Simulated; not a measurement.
# Al(111) / 4.5 Å / 7 layers Cd(0001) / 5.5 Å / Al(111) under bias

Aim: the current through Al(111) / 4.5 Å / 7 layers Cd(0001) / 5.5 Å / Al(111) against voltage, with the density solved under bias.

Calculated with an electronic-structure code; plane-wave DFT, PBE, PAW files; density and current solved under bias between two reservoirs (Landauer), atoms on ideal sites; PAW set soft_1.

### 1. The starting structure

The cell holds 29 atoms: 22 Al and 7 Cd. Cell: a = 2.862 Å, b = 2.862 Å, c = 88.995 Å, α = 90.0°, β = 90.0°, γ = 120.0°. It derives from Al and Cd. Regions: left lead, 11 atoms (11 Al); right lead, 11 atoms (11 Al); film, 7 atoms (7 Cd). Vacuum lies along c.

### 2. With a voltage probe of 25 meV

The density is solved on a 8×8 mesh with one point along the slab's normal, since vacuum closes the cell; the transmission takes a finer 14×14 mesh, because tunnelling weighs small parts of the zone. The current is taken at 300 K, and the energy step of 0.036 eV resolves that Fermi function; the density is filled with the wider smearing of 0.1 eV, which the coarser mesh needs. The outer part of each lead acts as a reservoir. The middle film gets a voltage probe: a level width of 0.025 eV and a Fermi level of its own, at which no net current enters it.

input.yaml

```yaml
crystal:
  lattice:
    - [2.862347037, 0.0, 0.0]
    - [-1.4311735185, 2.4788652485, 0.0]
    - [0.0, 0.0, 88.9949400044]
  atoms:
    - { symbol: Al, position: [0.0, 0.0, 0.0786561573] }
    - { symbol: Al, position: [0.3333333333, 0.6666666667, 0.1049171624] }
    - { symbol: Al, position: [0.6666666667, 0.3333333333, 0.1311781674] }
    - { symbol: Al, position: [0.0, 0.0, 0.1574391725] }
    - { symbol: Al, position: [0.3333333333, 0.6666666667, 0.1837001775] }
    - { symbol: Al, position: [0.6666666667, 0.3333333333, 0.2099611826] }
    - { symbol: Al, position: [0.0, 0.0, 0.2362221876] }
    - { symbol: Al, position: [0.3333333333, 0.6666666667, 0.2624831927] }
    - { symbol: Al, position: [0.6666666667, 0.3333333333, 0.2887441977] }
    - { symbol: Al, position: [0.0, 0.0, 0.3150052028] }
    - { symbol: Al, position: [0.3333333333, 0.6666666667, 0.3412662078] }
    - { symbol: Cd, position: [0.6666666667, 0.3333333333, 0.3918308804] }
    - { symbol: Cd, position: [0.3333333333, 0.6666666667, 0.4260144879] }
    - { symbol: Cd, position: [0.6666666667, 0.3333333333, 0.4601980955] }
    - { symbol: Cd, position: [0.3333333333, 0.6666666667, 0.494381703] }
    - { symbol: Cd, position: [0.6666666667, 0.3333333333, 0.5285653106] }
    - { symbol: Cd, position: [0.3333333333, 0.6666666667, 0.5627489182] }
    - { symbol: Cd, position: [0.6666666667, 0.3333333333, 0.5969325257] }
    - { symbol: Al, position: [0.0, 0.0, 0.6587337922] }
    - { symbol: Al, position: [0.3333333333, 0.6666666667, 0.6849947972] }
    - { symbol: Al, position: [0.6666666667, 0.3333333333, 0.7112558023] }
    - { symbol: Al, position: [0.0, 0.0, 0.7375168073] }
    - { symbol: Al, position: [0.3333333333, 0.6666666667, 0.7637778124] }
    - { symbol: Al, position: [0.6666666667, 0.3333333333, 0.7900388174] }
    - { symbol: Al, position: [0.0, 0.0, 0.8162998225] }
    - { symbol: Al, position: [0.3333333333, 0.6666666667, 0.8425608275] }
    - { symbol: Al, position: [0.6666666667, 0.3333333333, 0.8688218326] }
    - { symbol: Al, position: [0.0, 0.0, 0.8950828376] }
    - { symbol: Al, position: [0.3333333333, 0.6666666667, 0.9213438427] }
kpoints:
  mp_grid: { grid: [8, 8, 1] }
hamiltonian:
  xc: pbe
  pseudopotentials: { kind: paw, paw: { folder: soft_1 } }
scf:
  occupations: { method: fermi_dirac, width: 0.1 }
  max_iter: 80
output:
  current_voltage:
    leads: [[4, 5], [22, 23]]
    bias: [0.5]
    kmesh: [14, 14]
    de: 0.036
    electrode_ends: [10, 18]
    voltage_probe: { sites: [11, 17], broadening: 0.025 }
  write_potential: true
  write_density: true
  volumetric_format: npy
```

Started as:

```
$ dft run input.yaml --threads 4 --pin off --max-ram 15360MiB --backend cpu --events-out ev --progress --plain --runs-dir out
```

Numbers of over 12 decimals in the logs are rounded to 6 here.

Log:

```text
Engine: dft, aarch64-unknown-linux-gnu
Pseudopotentials: kind: paw
Pseudopotential: Al, paw, valence charge 3, recommended cutoff 420 eV (normal), soft_1/Al.paw
Pseudopotential: Cd, paw, valence charge 20, recommended cutoff 420 eV (normal), soft_1/Cd.paw
Functional definition: PBE
  parameter kappa = 0.804
  parameter beta = 0.066725
  exchange = pbe_x(kappa = kappa, mu = beta*pi^2/3)
  correlation = pbe_c(beta = beta)
Crystal: 29 atoms, lattice volume = 631.452 Å³
Basis set: ecut = 420 eV, 12405 PW (Γ)
Bands: 132, of which v1, the nominal top of the filled ones, is band 103 counted from 1 (102 counted from 0)
Symmetry: 6 space group operations
Space group: P3m1 (ITA 156), of the structure as read, at distance tolerance 8.6e-5 Å
k-points: 10 of 64 (time reversal used)
Non-local potential: Al, projectors of the file, l = 0: 2, l = 1: 2, l = 2: 1
Non-local potential: Cd, projectors of the file, l = 0: 3, l = 1: 2, l = 2: 2, l = 3: 1
PAW form: soft (Blöchl's): semilocal exchange-correlation on the pseudo side does not see the compensation charge
PAW one-centre angular grid: Al, 110 points (default); XC on 64 Gauss nodes
PAW one-centre angular grid: Cd, 590 points (default); XC on 64 Gauss nodes
Initial wavefunctions: pseudopotential atomic-orbital guess
Functional: x = pbe(κ = 0.804, μ = 0.219515), c = pbe(β = 0.066725)
SCF iter   1: F=—  HF=-69615.187262 eV  |F-HF|=—  |Δ(HF+E_count)|=         —  Δρ=3.35e-2  dr2=2.80e3  ethr=3.10e-3  ⟨swp⟩=13.6  Hψ=7155  notcnv=0  defer=28
preconditioner: auto → LDOS  [metal: Δε(μ)=0.007 eV  Ē_g=7.875 eV  σ=0.100 eV  W_gap=0.02  n_scr=64 (ndim 8)  ℏωp=18.1 eV  f_vac=0.132  D(μ)=13.45/eV (n_scr^D=54)  β→1.0]
SCF iter   2: F=—  HF=-69605.357654 eV  |F-HF|=—  |Δ(HF+E_count)|=    9.83e0  Δρ=1.61e-2  dr2=3.48e1  ethr=3.10e-3  ⟨swp⟩=7.4  Hψ=3677  notcnv=0  defer=83
SCF iter   3: F=—  HF=-69605.616905 eV  |F-HF|=—  |Δ(HF+E_count)|=   2.59e-1  Δρ=2.05e-2  dr2=3.53e0  ethr=3.10e-3  ⟨swp⟩=7.6  Hψ=4079  notcnv=0  defer=84
SCF iter   4: F=—  HF=-69604.804804 eV  |F-HF|=—  |Δ(HF+E_count)|=   8.12e-1  Δρ=2.47e-3  dr2=1.87e0  ethr=1.71e-3  ⟨swp⟩=4.2  Hψ=3055  notcnv=0  defer=84
SCF iter   5: F=—  HF=-69604.783856 eV  |F-HF|=—  |Δ(HF+E_count)|=   2.09e-2  Δρ=7.64e-4  dr2=3.01e-2  ethr=9.07e-4  ⟨swp⟩=2.5  Hψ=1415  notcnv=0  defer=82
SCF iter   6: F=—  HF=-69604.780616 eV  |F-HF|=—  |Δ(HF+E_count)|=   3.24e-3  Δρ=3.02e-4  dr2=3.67e-3  ethr=1.46e-5  ⟨swp⟩=2.8  Hψ=2081  notcnv=0  defer=82
SCF iter   7: F=—  HF=-69604.780340 eV  |F-HF|=—  |Δ(HF+E_count)|=   2.76e-4  Δρ=1.39e-4  dr2=5.02e-4  ethr=1.78e-6  ⟨swp⟩=2.2  Hψ=1948  notcnv=0  defer=82
SCF iter   8: F=—  HF=-69604.780311 eV  |F-HF|=—  |Δ(HF+E_count)|=   2.82e-5  Δρ=4.70e-5  dr2=1.79e-4  ethr=2.44e-7  ⟨swp⟩=2.0  Hψ=2077  notcnv=0  defer=82
SCF iter   9: F=—  HF=-69604.780318 eV  |F-HF|=—  |Δ(HF+E_count)|=   6.81e-6  Δρ=2.02e-5  dr2=8.24e-6  ethr=8.71e-8  ⟨swp⟩=2.1  Hψ=1739  notcnv=0  defer=82
SCF iter  10: F=—  HF=-69604.780396 eV  |F-HF|=—  |Δ(HF+E_count)|=   7.77e-5  Δρ=4.83e-6  dr2=7.45e-7  ethr=4.00e-9  ⟨swp⟩=2.6  Hψ=2070  notcnv=0  defer=82
SCF iter  11: F=—  HF=-69604.780396 eV  |F-HF|=—  |Δ(HF+E_count)|=   8.46e-8  Δρ=2.97e-6  dr2=2.72e-7  ethr=4.85e-11  ⟨swp⟩=45.6  Hψ=8036  notcnv=0
SCF iter  12: F=-69604.780396 eV  HF=-69604.780396 eV  |F-HF|=4.78e-8  |Δ(HF+E_count)|=   2.93e-8  Δρ=1.03e-6  dr2=4.94e-8  ethr=4.85e-11  ⟨swp⟩=4.2  Hψ=2931  notcnv=0
SCF 1 converged in 12 iterations: F = -69604.780396 eV  dr2 = 4.94e-8
  greatest PAW one-centre occupation: 1.000 electrons in one spin orbital (limit 2), on the Cd atom at site 16 (counted from 0), in its partial waves of l = 0
bias +0 V, iteration  1: dr2 2.99e-1 eV, mean Fermi level 7.3348 eV
bias +0 V, iteration  2: dr2 1.26e-2 eV, mean Fermi level 7.3310 eV
bias +0 V, iteration  3: dr2 1.91e-4 eV, mean Fermi level 7.3317 eV
bias +0 V, iteration  4: dr2 1.68e-5 eV, mean Fermi level 7.3318 eV
bias +0 V, iteration  5: dr2 1.72e-6 eV, mean Fermi level 7.3318 eV
bias +0 V, iteration  6: dr2 2.73e-7 eV, mean Fermi level 7.3319 eV
bias +0 V, iteration  7: dr2 4.96e-8 eV, mean Fermi level 7.3319 eV
transmission: 144 of 1368 steps passed
transmission: 274 of 1368 steps passed
[...]
transmission: 1368 of 1368 steps passed
bias +0.5 V, iteration  1: dr2 2.29e2 eV, mean Fermi level 7.2995 eV
bias +0.5 V, iteration  2: dr2 2.43e1 eV, mean Fermi level 7.2916 eV
bias +0.5 V, iteration  3: dr2 2.39e-1 eV, mean Fermi level 7.2868 eV
bias +0.5 V, iteration  4: dr2 3.52e-3 eV, mean Fermi level 7.2887 eV
bias +0.5 V, iteration  5: dr2 2.87e-4 eV, mean Fermi level 7.2887 eV
bias +0.5 V, iteration  6: dr2 1.27e-5 eV, mean Fermi level 7.2890 eV
bias +0.5 V, iteration  7: dr2 1.75e-6 eV, mean Fermi level 7.2890 eV
bias +0.5 V, iteration  8: dr2 1.10e-7 eV, mean Fermi level 7.2890 eV
bias +0.5 V, iteration  9: dr2 2.27e-8 eV, mean Fermi level 7.2890 eV
transmission: 144 of 1368 steps passed
transmission: 274 of 1368 steps passed
[...]
transmission: 1368 of 1368 steps passed
bias +0.5 V, iteration  1: dr2 2.07e-1 eV, mean Fermi level 7.2940 eV
bias +0.5 V, iteration  2: dr2 4.35e-3 eV, mean Fermi level 7.2935 eV
bias +0.5 V, iteration  3: dr2 4.01e-4 eV, mean Fermi level 7.2935 eV
bias +0.5 V, iteration  4: dr2 2.27e-6 eV, mean Fermi level 7.2934 eV
bias +0.5 V, iteration  5: dr2 3.86e-7 eV, mean Fermi level 7.2934 eV
bias +0.5 V, iteration  6: dr2 1.15e-7 eV, mean Fermi level 7.2934 eV
bias +0.5 V, iteration  7: dr2 1.69e-8 eV, mean Fermi level 7.2934 eV
transmission: 144 of 1368 steps passed
transmission: 274 of 1368 steps passed
[...]
transmission: 1368 of 1368 steps passed
bias +0.5 V, iteration  1: dr2 6.51e-2 eV, mean Fermi level 7.2906 eV
bias +0.5 V, iteration  2: dr2 2.56e-3 eV, mean Fermi level 7.2909 eV
bias +0.5 V, iteration  3: dr2 7.84e-4 eV, mean Fermi level 7.2909 eV
bias +0.5 V, iteration  4: dr2 6.06e-5 eV, mean Fermi level 7.2909 eV
bias +0.5 V, iteration  5: dr2 2.11e-6 eV, mean Fermi level 7.2909 eV
bias +0.5 V, iteration  6: dr2 1.24e-7 eV, mean Fermi level 7.2909 eV
bias +0.5 V, iteration  7: dr2 1.69e-7 eV, mean Fermi level 7.2909 eV
bias +0.5 V, iteration  8: dr2 9.41e-9 eV, mean Fermi level 7.2909 eV
transmission: 144 of 1368 steps passed
transmission: 274 of 1368 steps passed
[...]
transmission: 1368 of 1368 steps passed
WARN: The output density's exchange-correlation potential varies sharply where the density is thin. Do not read a vacuum level from v_tot or v_xc, or from such a field of the output density. On a cell that repeats whose density bears no net charge and no dipole along the vacuum's axis use v_es (v_loc + v_h of the components); under efield.dipole_correction with no amplitude use v_es + v_field, which holds any externa [...]
SCF converged after 12 iterations
Free energy (F): -69604.780396 eV
Harris-Foulkes:  -69604.780396 eV  (|F-HF|=4.78e-8)
Internal energy: -69604.379656 eV  (E = F + TS)
E sigma→0 (E₀):  -69604.580026 eV
Entropy (-TS):   -0.400740 eV (-13.819 meV/atom)
Fermi energy:    7.320476 eV
--- Per-component energies (eV) ---
  E_band       = -3605.224801
  E_kinetic    = 3574.615078
  E_local      = -1651988.228820  (includes V_loc(G=0)·N_el)
  E_nonlocal   = 1045.820199
  E_hartree    = 824867.044806
  E_xc         = -1927.227136
  E_vxc        = -2017.407098  (∫ρ·V_xc dr)
  E_paw        = -39006.712909  (= ΣΔE_a)
  E_vpaw       = -3953.825371  (= ΣTr[D̂ρ^β])
  E_aug_tail   = 0.002183  (compensation charges beyond the density's cutoff)
  E_ewald      = 793830.306942
  E_smearing   = -0.400740  (= −TS)
  E_closure    = 0.000000  (closes the sum)
  Σ components = -69604.780396   (vs F -69604.780396, Δ=0.00e0)
--- Band table (eV; the first three rows and the last of 10) ---
  k-point 0: bands = [... 99 lower, 5.8173, 6.8246, 7.0035, 7.1802, 8.1677, 8.3037, 8.6502, 9.4726, ... 25 higher]
  k-point 1: bands = [... 99 lower, 6.2222, 7.2220, 7.3486, 7.5905, 8.5294, 8.6454, 9.0596, 9.8128, ... 25 higher]
  k-point 2: bands = [... 99 lower, 7.5243, 8.2107, 8.2604, 8.7716, 9.1011, 9.1586, 9.5248, 9.5550, ... 25 higher]
  k-point 9: bands = [... 99 lower, 6.6966, 6.6994, 6.7908, 6.7925, 7.0299, 7.0320, 7.0958, 7.0994, ... 25 higher]
--- Current–voltage curve ---
  leads      : [4, 5] from 7.00 to 30.37 and [22, 23] from 58.62 to 81.99 Å, reservoirs outside 21.87 and 67.12
  electrodes : end at 30.37 and 58.62 Å
  density    : 185 bands, filled at a thermal energy of 1.000e-1 eV; current at 300 K
  bias (V)   current (A)   every other point   every other energy   edges, levels   drop (V)   electrons moved   misfit (meV)   iterations
        +0      0.0000e0            0.0000e0             0.0000e0        0.0000e0     +0.000            0.00e0           12.3   7
      +0.5     1.0597e-6           9.2627e-7            1.0594e-6      3.3618e-11     +0.491           6.37e-3           13.7   24
  At 0 V the conductance is 1.7505e-6 S, 2.4671e13 S/m².
```

Run time: 6.9 min. Hardware: 4 threads of Arm Neoverse V1, shared host; peak memory 2.8 GiB; 26 min of CPU time.

This step gave:

| Property | Result |
| --- | --- |
| free energy | -69604.7804 eV |
| energy at zero smearing | -69604.5800 eV |
| Fermi energy | 7.320 eV |
| conductance at 0 V | 2.47e13 S/m² |
| conductance at 0 V per cell | 0.02259 G₀ |
| current at 0.5 V | 1.06e-6 A |
| voltage drop at 0.5 V | 0.4907 V |
| cell area | 7.095 Å² |
| I/V at the lowest positive bias, per cell | 0.02735 G₀ |

Cell area 7.095 Å². Table of current through one cell, I by bias:

```
bias (V)  current through one cell, I (μA)
   0.000                                 0
   0.500                              1.06
```

Curves for up to five of the biases; the window between the two Fermi levels is ±V/2. Transmission per spin, zone mean against energy, zero at the mean Fermi level; read off at these points:

```
energy (eV)     0 V    0.5 V
     -0.540       -   0.0120
     -0.504       -   0.0190
     -0.468       -   0.0229
     -0.432       -   0.0207
     -0.396       -   0.0151
     -0.360       -   0.0114
     -0.324       -  0.00977
     -0.288  0.0186  0.00969
     -0.252  0.0194   0.0109
     -0.216  0.0214   0.0135
     -0.180  0.0205   0.0173
     -0.144  0.0177   0.0204
     -0.108  0.0152   0.0213
     -0.072  0.0140   0.0229
     -0.036  0.0140   0.0241
      0.000  0.0154   0.0214
      0.036  0.0185   0.0184
      0.072  0.0232   0.0168
      0.108  0.0285   0.0158
      0.144  0.0322   0.0164
      0.180  0.0333   0.0190
      0.216  0.0362   0.0234
      0.252  0.0422   0.0292
      0.288  0.0417   0.0345
      0.324       -   0.0369
      0.360       -   0.0384
      0.396       -   0.0440
      0.432       -   0.0487
      0.468       -   0.0434
      0.504       -   0.0341
      0.540       -   0.0267
```

Open channels of the leads at 0 V, zone mean against energy, zero at the Fermi level:

```
energy (eV)  channels left  channels right
     -0.288           1.20            1.20
     -0.252           1.26            1.26
     -0.216           1.26            1.26
     -0.180           1.26            1.26
     -0.144           1.29            1.29
     -0.108           1.35            1.35
     -0.072           1.35            1.35
     -0.036           1.44            1.44
      0.000           1.38            1.38
      0.036           1.38            1.38
      0.072           1.38            1.38
      0.108           1.32            1.32
      0.144           1.35            1.35
      0.180           1.41            1.41
      0.216           1.38            1.38
      0.252           1.44            1.44
      0.288           1.44            1.44
```

The Hartree potential energy less that at 0 V, planar mean, 0.5 V by z:

z (Å), Hartree potential energy less that at 0 V, planar mean, 0.5 V (eV) and a bar from the least value:
```
        0     -0.056 ##############
        5      0.183 #############################
       10      0.208 ##############################
       15      0.206 ##############################
       20      0.205 ##############################
       25      0.205 ##############################
       30      0.205 ##############################
       35      0.136 ##########################
       40      0.128 #########################
       45      0.129 #########################
       50      0.127 #########################
       55      0.051 #####################
       60     -0.287 
       65     -0.287 
       70     -0.283 #
       75     -0.293 
       80     -0.288 
       85     -0.246 ###
```

The biased cycles converged, and the potential of a lead differs from one period to the next by at most 14 meV, within some hundredths of an eV as wanted.

By hand: at 0.5 V the transmission averages 0.0193 per spin between −V/2 and V/2, so I ≈ G0 T V = 7.748×10⁻⁵ S × 0.0193 × 0.5 V = 7.5e-7 A, against 1.1e-6 A from the program's sum. The listed transmission is the coherent part alone; the rest of the current passes by way of the voltage probe.

[end of part 1 of 2]

[Logs are printed without paths, hosts, clocks, repeated set-up lines and the standing remarks that a program may print on its own settings, such as how far it seeks lower states.]

[Hosts, paths, dates, database ids (printed as entryN), source tags and the programs' standing remarks are cut or masked in the printed files.]
